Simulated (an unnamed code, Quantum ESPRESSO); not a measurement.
# 1T-ZrSSe, 1 layer against a metal electrode: the electrode's level over the Fermi level at a withheld member of a series

Method. Quantum ESPRESSO 7.5, PBE, GBRV ultrasoft. The slab is relaxed neutral under PBE-D3(BJ), then held. ESM with bc3: vacuum below and a metal electrode about 6 Å above the top atoms. Fermi-Dirac smearing of 0.004 Ry and a dense mesh. Charges are set per cell from the starting area. The series steps the charge of the slab (positive: electrons removed).

```
charge of the slab  electrode's level over the Fermi level (eV)
     1 ×10¹³ e/cm²                                        6.756
     2 ×10¹³ e/cm²                                        7.794
     3 ×10¹³ e/cm²                                        8.818
   4.5 ×10¹³ e/cm²                                       10.348
     6 ×10¹³ e/cm²                                       11.879
     7 ×10¹³ e/cm²                                       12.905
```

To predict: What is the electrode's level over the Fermi level at 8 ×10¹³ e/cm²?

By hand: The rows at 6 ×10¹³ e/cm² and 7 ×10¹³ e/cm² give a slope of (12.905 − (11.879))/(7 − (6)) = 1.026, so a straight line gives 13.931 eV. A parabola through these and the row at 4.5 ×10¹³ e/cm² gives 13.935 eV.

**The withheld run.** 13.932 eV. The line misses by −0.001 and the parabola by +0.003 eV. Both misses are under 5 % of the step from the nearer row.

**Limits.** Vacuum fills the gap; ions don't answer the charge; added electrons can spill towards the electrode at the most negative charges. Charges count on the starting cell, which the relaxation changed by some per cent. Members without a usable value, or on the other side of zero field or charge, are not listed.

Wall times in the study that this comes from, which may hold more runs than are used here (Quantum ESPRESSO's pw.x, SCF, PBE, ZrSeS, 3 atoms, k-mesh 24×24×1, cutoff 40 Ry): 10 runs, 56 to 87 s each, on 4 MPI ranks of Intel Xeon Platinum 8375C at 2.90GHz (Ice Lake), shared host.

[Logs are printed without paths, hosts, clocks, repeated set-up lines and the standing remarks that a program may print on its own settings, such as how far it seeks lower states.]
